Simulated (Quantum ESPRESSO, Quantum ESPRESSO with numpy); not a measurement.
# Band extrema and thermoelectric coefficients of ZnH2 (invented, CdI2 type), part 6 of 6

How do electrons and holes move in ZnH2 (invented, CdI2 type)? Find the band edges, their curvature and the transport coefficients against doping.

Quantum ESPRESSO 7.5; DFT PBEsol, scalar-relativistic, plane waves, GBRV ultrasoft pseudopotentials.

So far. Step 6 (Bands along a path): On this path the gap is indirect, 1.74 eV, with the valence top between K and Γ and the conduction bottom at K. The least direct gap is 2.92 eV. Step 9 (Effective masses): The refined gap is 1.686 eV, 39 meV under the value on the ground-state mesh, which misses an extremum.

### Step 10. Boltzmann transport at constant relaxation time

Boltzmann transport with one relaxation time: doping only moves the chemical potential, and τ drops out of the Seebeck and Hall coefficients.

This step: DFT PBEsol, scalar-relativistic, plane waves, GBRV ultrasoft pseudopotentials (Quantum ESPRESSO with numpy post-processing).

Numbers from this step:

* hole density-of-states mass at 300 K: 2.05 m_e, all valleys
* electron density-of-states mass at 300 K: 0.677 m_e, all valleys; rough where light
* gap used: 1.686 eV

Rigid bands, constant relaxation time; rows that the mesh does not resolve are left out; y agrees with x. Transport, by row, the first 40 of 45 rows:

```csv
T (K),"doping (cm^-3, + holes)",mu - E_VBM (eV),S x (uV/K),S z (uV/K),sigma/tau x (1/(Ω m s)),sigma/tau z (1/(Ω m s)),kappa_e/tau x (W/(m K s)),kappa_e/tau z (W/(m K s)),S² sigma/tau x (W/(m K² s)),S² sigma/tau z (W/(m K² s)),"R_H, B along z (cm³/C)",Lorenz number (1e-8 V²/K²),conductivity mass (m_e),minority/majority carriers,mean S with tau ~ 1/DOS (uV/K)
300,-1.00e21,2.182,-27.8,-22,1.08e20,1.38e19,8.03e14,1.06e14,8.29e10,6.69e9,-0.00607,2.49,0.369,1.60e-38,-3.4
300,-1.00e19,1.684,-247.1,-246.1,1.28e18,1.80e17,7.33e12,1.02e12,7.83e10,1.09e10,-0.622,1.91,0.308,3.80e-28,-207.3
300,-3.00e18,1.648,-347,-346.4,3.85e17,5.40e16,2.16e12,2.99e11,4.63e10,6.48e9,-2.08,1.87,0.308,5.10e-27,-307
300,-1.00e18,1.618,-440.6,-440.1,1.28e17,1.80e16,7.14e11,9.88e10,2.49e10,3.48e9,-6.23,1.85,0.308,4.80e-26,-400.6
300,-1.00e17,1.558,-638.5,-638,1.28e16,1.80e15,7.12e10,9.85e9,5.23e9,7.32e8,-62.3,1.85,0.308,4.90e-24,-598.6
300,1.00e17,0.1706,787.4,785.7,6.54e15,2.80e15,3.69e10,1.58e10,4.06e9,1.73e9,50.4,1.88,0.532,4.90e-24,738.1
300,1.00e18,0.111,589.1,587.4,6.54e16,2.80e16,3.69e11,1.58e11,2.27e10,9.66e9,5.04,1.88,0.532,4.90e-26,539.8
300,3.00e18,0.0823,494.6,493,1.96e17,8.40e16,1.11e12,4.73e11,4.80e10,2.04e10,1.68,1.88,0.532,5.40e-27,445.5
300,1.00e19,0.0504,391.6,390,6.54e17,2.80e17,3.71e12,1.58e12,1.00e11,4.25e10,0.504,1.89,0.532,4.70e-28,342.9
300,3.00e19,0.0195,299,297.4,1.96e18,8.38e17,1.13e13,4.80e12,1.76e11,7.42e10,0.168,1.91,0.532,4.80e-29,251.6
300,1.00e20,-0.0198,202.1,200.9,6.54e18,2.78e18,3.88e13,1.65e13,2.67e11,1.12e11,0.0499,1.97,0.533,3.10e-30,158.5
300,3.00e20,-0.0701,125,124.4,1.95e19,8.25e18,1.24e14,5.24e13,3.05e11,1.28e11,0.0163,2.11,0.537,1.50e-31,87.7
300,1.00e21,-0.165,66.4,66.3,6.30e19,2.65e19,4.38e14,1.85e14,2.77e11,1.16e11,0.00445,2.32,0.554,1.10e-33,35.7
600,-1.00e21,2.169,-53.2,-58.2,1.07e20,1.42e19,1.69e15,2.45e14,3.04e11,4.80e10,-0.00599,2.64,0.369,1.30e-19,-3.3
600,-3.00e20,1.911,-87.4,-85.2,3.56e19,4.85e18,4.74e14,6.42e13,2.72e11,3.52e10,-0.0205,2.22,0.334,6.50e-17,-53.2
600,-1.00e20,1.777,-152.5,-150.9,1.23e19,1.70e18,1.49e14,2.04e13,2.87e11,3.87e10,-0.0617,2.02,0.321,2.60e-15,-113
600,-3.00e19,1.685,-243.5,-241.9,3.75e18,5.20e17,4.29e13,5.87e12,2.22e11,3.04e10,-0.206,1.9,0.316,5.10e-14,-199.2
600,-1.00e19,1.619,-334.2,-332.6,1.26e18,1.74e17,1.41e13,1.93e12,1.40e11,1.93e10,-0.619,1.87,0.315,5.50e-13,-288.4
600,-3.00e18,1.554,-436.5,-434.9,3.77e17,5.24e16,4.19e12,5.74e11,7.18e10,9.91e9,-2.06,1.85,0.315,6.50e-12,-390.2
600,-1.00e18,1.496,-530.8,-529.2,1.26e17,1.75e16,1.39e12,1.91e11,3.54e10,4.89e9,-6.19,1.85,0.315,5.90e-11,-484.3
600,-1.00e17,1.377,-729,-727.4,1.26e16,1.75e15,1.39e11,1.91e10,6.68e9,9.25e8,-61.9,1.84,0.314,6.00e-9,-682.5
600,1.00e17,0.3976,883.2,882.3,6.41e15,2.72e15,7.57e10,3.20e10,5.00e9,2.11e9,47.2,1.97,0.544,6.00e-9,826.5
600,1.00e18,0.2785,684.8,683.9,6.41e16,2.72e16,7.57e11,3.20e11,3.01e10,1.27e10,4.72,1.97,0.544,6.00e-11,628.1
600,3.00e18,0.2215,590.2,589.3,1.92e17,8.14e16,2.27e12,9.59e11,6.70e10,2.83e10,1.57,1.97,0.544,6.60e-12,533.5
600,1.00e19,0.1587,486.8,485.9,6.41e17,2.71e17,7.58e12,3.20e12,1.52e11,6.41e10,0.472,1.97,0.544,5.90e-13,430.2
600,3.00e19,0.1003,393,392.1,1.92e18,8.13e17,2.28e13,9.64e12,2.97e11,1.25e11,0.157,1.98,0.545,6.40e-14,336.6
600,1.00e20,0.0326,292.1,291.3,6.39e18,2.70e18,7.69e13,3.24e13,5.45e11,2.29e11,0.0467,2.01,0.546,5.20e-15,236.6
600,3.00e20,-0.0392,205.4,204.8,1.90e19,8.03e18,2.37e14,9.97e13,8.03e11,3.37e11,0.0152,2.07,0.55,4.30e-16,151.5
600,1.00e21,-0.1481,126,125.6,6.17e19,2.60e19,8.28e14,3.46e14,9.81e11,4.10e11,0.00419,2.23,0.566,1.60e-17,74.4
900,-1.00e21,2.147,-84.2,-97.1,1.06e20,1.46e19,2.55e15,4.02e14,7.55e11,1.38e11,-0.00586,2.69,0.371,4.10e-13,-12.9
900,-3.00e20,1.892,-126.9,-126.8,3.49e19,4.74e18,7.11e14,1.02e14,5.62e11,7.62e10,-0.0204,2.27,0.34,3.60e-11,-78
900,-1.00e20,1.744,-200.7,-199.4,1.20e19,1.65e18,2.22e14,3.12e13,4.85e11,6.56e10,-0.0616,2.05,0.329,7.40e-10,-151.3
900,-3.00e19,1.626,-296.3,-294.9,3.66e18,5.03e17,6.46e13,9.03e12,3.21e11,4.38e10,-0.206,1.97,0.325,1.10e-8,-245.4
900,-1.00e19,1.534,-388.6,-387.1,1.22e18,1.69e17,2.13e13,2.98e12,1.85e11,2.53e10,-0.618,1.94,0.323,1.10e-7,-337.1
900,-3.00e18,1.438,-491.5,-490,3.67e17,5.06e16,6.37e12,8.89e11,8.87e10,1.22e10,-2.06,1.93,0.323,1.30e-6,-439.8
900,-1.00e18,1.352,-586,-584.4,1.22e17,1.69e16,2.12e12,2.97e11,4.21e10,5.77e9,-6.18,1.93,0.323,1.10e-5,-534.2
900,-1.00e17,1.173,-782.8,-778.5,1.23e16,1.69e15,2.47e11,4.41e10,7.52e9,1.03e9,-61.6,2.28,0.323,0.0012,-732.1
900,1.00e17,0.6485,940.4,942.1,6.24e15,2.62e15,1.83e11,5.63e10,5.51e9,2.33e9,42.7,3.11,0.561,0.0012,852.1
900,1.00e18,0.47,747.3,745.5,6.21e16,2.62e16,1.15e12,4.69e11,3.47e10,1.45e10,4.33,2.05,0.562,1.20e-5,680.2
900,3.00e18,0.3846,652.7,650.9,1.86e17,7.85e16,3.45e12,1.41e12,7.94e10,3.33e10,1.44,2.04,0.562,1.30e-6,585.9
```

Mean of the diagonal. The Seebeck coefficient by p-type doping:

```csv
p-type doping (cm^-3),300 K (μV/K),600 K (μV/K),900 K (μV/K)
1.0e17,787,883,941
1.0e18,588,684,747
3.0e18,494,590,652
1.0e19,391,486,549
3.0e19,298,393,454
1.0e20,202,292,352
3.0e20,125,205,263
1.0e21,66.3,126,175
```

The density of states has structure finer than the step of the table below, so its rows give means over 0.2 eV, whole bins alone (the curve runs from -1.5 to 3.18 eV). Peaks (eV: height): -0.92: 1.60, 2.84: 0.93.

Table of density of states by energy, zero at the valence-band maximum; means over each step:

```csv
energy (eV),density of states (states/eV/cell)
-1.4,0.537
-1.2,0.984
-1.0,1.51
-0.8,1.33
-0.6,1.05
-0.4,0.672
-0.2,0.309
0.0,0.0592
0.2,0
0.4,0
0.6,0
0.8,0
1.0,0
1.2,0
1.4,0
1.6,7.5e-4
1.8,0.0345
2.0,0.0662
2.2,0.110
2.4,0.293
2.6,0.495
2.8,0.768
3.0,0.709
```

Settings: bands on 18×18×10 points, 1863 star functions (5 a point), sums on 96×96×55; no shift of the gap.

The thermal density-of-states mass of electrons, 0.68 mₑ, agrees with 0.66 mₑ from the curvature and the valley count.

### Step 11. Results

```yaml
gap: 1.686 eV, indirect
valence_band_maximum: Γ–K at 0.70
conduction_band_minimum: K
electron_masses_m: 0.214, 0.214, 1.54
electron_valleys: 2
hole_masses_m: 0.32, 0.569, 1.14
hole_valleys: 6
seebeck_coefficient_at_300_k_n_type_1e19_cm_minus3_x_y_z: -247, -247, -246 µV/K
seebeck_coefficient_at_300_k_p_type_1e19_cm_minus3_x_y_z: 392, 392, 390 µV/K
```

In words: ZnH2 (invented, CdI2 type) has an indirect gap of 1.69 eV at this level, from Γ–K at 0.70 to K, with conductivity masses of 0.30 mₑ (from the curvature) for electrons and 0.52 mₑ for holes. The conduction valley is strongly anisotropic: its heaviest mass is 7.2 times its lightest. Between 1e17 and 1e18 cm⁻³ the Seebeck coefficient of holes falls by 198 µV/K, the (k/e) ln 10 = 198 µV/K a decade of a non-degenerate gas. Semilocal functionals usually give gaps that are too small, and light masses that are too light along with them. The structure was built on a prototype and is not known to exist; its stability against other structures was not tested.

Wall times in the study that this comes from, which may hold more runs than are used here (Quantum ESPRESSO's pw.x, PBEsol, ZnH2, 3 atoms, cutoff 45 Ry), all on 4 MPI ranks of Arm Neoverse V1, shared host:

| run | k-mesh | dense mesh | runs | wall time |
| --- | --- | --- | --- | --- |
| SCF | 6×6×4 | – | 1 | 2.5 s |
| cell relaxation | 9×9×6 | – | 1 | 91 s |
| SCF | 9×9×6 | – | 1 | 4.8 s |
| states at fixed density | 18×18×10 | 18×18×10 | 1 | 11 s |
| bands at fixed density | – | – | 4 | 1.9 to 5 s each |

Each time is that of one step. Some steps read the files of earlier runs, which need not all be listed here.

[Launcher and loader lines and one remark on files are left out of these logs.]

[Logs are printed without paths, hosts, clocks, repeated set-up lines and the standing remarks that a program may print on its own settings, such as how far it seeks lower states.]

[Hosts, paths, dates, database ids (printed as entryN), source tags and the programs' standing remarks are cut or masked in the printed files.]
